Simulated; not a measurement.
# 1T-BiTeBr bilayer (AB) in a perpendicular field, part 2 of 2

What dipole does a perpendicular field induce in the 1T-BiTeBr bilayer (AB), and does the gap follow? A positive field points along +c.

Plane-wave DFT, PBE-D3(BJ), built-in PAW (the session's first sound run).

So far. Step 10 (Relaxing in the field, field -0.1 V/Å): The dipole is 0.0316 e·Å, -0.101 e·Å from its value without field, and the gap on the mesh 0.970 eV. Step 11 (Response, atoms relaxed): The induced dipole is that of a conductor 11.57 Å thick.

### 12. With spin-orbit coupling

This step: plane-wave DFT, PBE, fully relativistic PAW with spin-orbit coupling.

Heavy atoms split their bands by spin-orbit coupling, so this run uses fully relativistic files and two-component states.

Input file input.yaml:

```yaml
crystal:
  lattice:
    - [4.2730792539, 0.0, 0.0]
    - [-2.1365396269, 3.7005951863, 0.0]
    - [0.0, 0.0, 28.2766644889]
  atoms:
    - { symbol: Br, position: [0.6666666667, 0.3333333333, 0.3182836506] }
    - { symbol: Bi, position: [0.0, 0.0, 0.3831852158] }
    - { symbol: Te, position: [0.3333333333, 0.6666666667, 0.445744547] }
    - { symbol: Br, position: [0.0, 0.0, 0.5544467303] }
    - { symbol: Bi, position: [0.3333333333, 0.6666666667, 0.6191567463] }
    - { symbol: Te, position: [0.6666666667, 0.3333333333, 0.6817163494] }
kpoints:
  mp_grid: { grid: [12, 12, 1] }
  band_path: { path: [[0, 0, 0], [0.12, 0, 0]], npoints: 24 }
hamiltonian:
  xc: pbe
  pseudopotentials: { kind: paw_fr }
magnetization:
  noncollinear: true
  spin_orbit: true
scf:
  occupations: { method: fermi_dirac, width: 0.02585 }
  convergence: { dr2_threshold: 1.0e-09 }
efield:
  axis: 3
  dipole_correction: true
  ramp_position: 0.97
  ramp_width: 0.06
  amplitude: 0
output:
  write_potential: true
  write_density: true
  volumetric_format: npy
```

Command:

```
$ dft run input.yaml --threads 4 --pin off --max-ram 12288MiB --backend cpu --events-out ev --progress --plain --runs-dir out
```

It took 3.2 min on 4 threads of Arm Neoverse V1, shared host; peak memory 3.7 GiB.

Numbers from this step:

* energy at zero smearing: -44411.7843 eV
* dipole along the normal: 0.1498 e·Å
* gap along the path: 0.1646 eV
* smallest direct gap along the path: 0.2029 eV
* step between the vacuum levels: -1.715 eV
* ionisation energy, upper face: 4.659 eV
* electron affinity, upper face: 4.494 eV
* ionisation energy, lower face: 6.374 eV
* gap, the smaller of path and mesh: 0.1646 eV

The electronic bands at the labelled points (eV, zero at the Fermi level of the run, which the smearing sets inside the gap):

```csv
point,band 73,band 74,band 75,band 76,band 77,band 78,band 79,band 80
Γ,-0.34,-0.34,-0.18,-0.18,0.08,0.08,0.74,0.74
halfway,-0.52,-0.35,-0.19,-0.13,0.08,0.29,0.87,0.96
end,-0.74,-0.58,-0.21,-0.16,0.43,0.46,1.17,1.21
```

The gap is 0.16 eV, with the valence edge 4.66 eV and the conduction edge 4.49 eV under the upper vacuum level.

### 13. Spin splitting near the zone centre, field 0

This step: plane-wave DFT, PBE, fully relativistic PAW with spin-orbit coupling; spin splitting near the zone centre.

Levels that meet at the zone centre are followed outwards; a split that grows in proportion to k gives the Rashba parameter as ΔE/2k.

Numbers from this step:

```yaml
largest_split_over_2k_that_stays_linear_in_k: 1.338 eV Å
```

Groups of levels that meet at the zone centre and whose split, tested at two k, grows in proportion to k or stays under 1 meV; groups that fail this test are left out. Spin splitting, by row:

```csv
level at the first point (eV from the Fermi level),states,split at k = 0.034 1/A (eV),split over 2k (eV Å)
-2.391,2,0.0572,0.8422
-1.678,2,0.0655,0.9644
-0.3393,2,0.0904,1.331
0.0816,2,0.0909,1.338
1.545,2,0.0271,0.399
```

### 14. With spin-orbit coupling, field -0.2 V/Å

This step: plane-wave DFT, PBE, fully relativistic PAW with spin-orbit coupling.

The same in a field along the normal.

Changes to input.yaml since step 12:

```diff
@@ -27,5 +27,5 @@
   dipole_correction: true
-  ramp_position: 0.97
-  ramp_width: 0.06
-  amplitude: 0
+  ramp_position: 0.9675
+  ramp_width: 0.0714
+  amplitude: -0.2
 output:
```

Run time: 3.3 min. Hardware: 4 threads; peak memory 3.7 GiB; 13 min of CPU time.

This step gave:

```yaml
energy_at_zero_smearing: -44411.7745 eV
dipole_along_the_normal: -0.05448 e·Å
gap_along_the_path: 0.09614 eV
smallest_direct_gap_along_the_path: 0.1338 eV
gap_the_smaller_of_path_and_mesh: 0.09614 eV
```

The dipole is -0.0545 e·Å, and the gap 0.096 eV.

### 15. Spin splitting near the zone centre, field -0.2 V/Å

This step: plane-wave DFT, PBE, fully relativistic PAW with spin-orbit coupling; spin splitting near the zone centre.

Numbers from this step:

```
largest split over 2k that stays linear in k : 1.515 eV Å
```

### 16. The same run with other settings

This step: plane-wave DFT, PBE-D3(BJ), built-in PAW.

An input spoilt on purpose, to show how the run answers: it repeats the earlier run at 0.1 V/Å with efield.amplitude from 0.1 to 3.0, and scf.max_iter set to 80.

input.yaml, the sections that differ from step 14:

```yaml
kpoints:
  mp_grid: { grid: [12, 12, 1] }
  band_path:
    path: [[0, 0, 0], [0.5, 0, 0], [0.33333333, 0.33333333, 0], [0, 0, 0]]
    npoints: 16
hamiltonian:
  xc: pbe
  dispersion: d3bj
scf:
  occupations: { method: fermi_dirac, width: 0.02585 }
  convergence: { dr2_threshold: 1.0e-10 }
  max_iter: 80
efield:
  axis: 3
  dipole_correction: true
  ramp_position: 0.9675
  ramp_width: 0.0714
  amplitude: 3.0
# crystal, output: as in step 14
# magnetization: removed
```

The job ended after 38 s (4 threads; peak memory 1.1 GiB).

```csv
quantity,this run,earlier run,difference
dipole along the normal (e·Å),3.278,0.2313,3.0
```

The applied field differs between the two, so the dipoles differ in any case.

In so strong a field the program warns of density in the ramp of the sawtooth; these numbers are not the system's.

### 17. Varying the input

input.yaml is that of step 16.

Elapsed: 38 s, on 4 threads; peak memory 1.1 GiB; 2.5 min of CPU time.

```csv
quantity,this run,earlier run,difference
dipole along the normal (e·Å),3.278,0.2313,3.0
```

The applied field differs between the two, so the dipoles differ in any case.

In so strong a field the program warns of density in the ramp of the sawtooth; these numbers are not the system's.

### 18. Summary of results

```json
{
  "gap without field": "1.04 eV",
  "ionisation energy, upper face": "4.96 eV",
  "electron affinity, upper face": "3.92 eV",
  "step between the vacuum levels": "-1.52 eV",
  "equivalent conductor thickness, atoms held": "11.3 Å",
  "equivalent conductor thickness, atoms relaxed": "11.6 Å",
  "largest split over 2k that stays linear in k at 0 V/Å": "1.34 eV Å",
  "largest split over 2k that stays linear in k at -0.2 V/Å": "1.52 eV Å"
}
```

What this shows: The induced dipole equals that of a perfect conductor 11.30 Å thick, while the outer atoms lie 10.28 Å apart; an out-of-plane ε follows only once a thickness t is chosen, by 1 − 1/ε = 11.30 Å / t. The two faces differ: the vacuum level above lies 1.52 eV lower than the one below. The gap goes from 1.04 eV to 1.43 eV at 0.5 V/Å. Letting the atoms follow the field adds 0.27 Å to the equivalent conductor thickness: the ionic part of the response. With the field reversed the gap is 0.80 eV at -0.3 V/Å. Semilocal functionals give gaps that are too small, and excitons are not included. The field series itself is without spin-orbit coupling.

[Logs are printed without paths, hosts, clocks, repeated set-up lines and the standing remarks that a program may print on its own settings, such as how far it seeks lower states.]

[Hosts, paths, dates, database ids (printed as entryN), source tags and the programs' standing remarks are cut or masked in the printed files.]

[Maps of the electrostatic potential energy from the program leave out the sawtooth potential of an applied field or a dipole correction, so their vacuum need not be flat; planar profiles and work functions include it.]
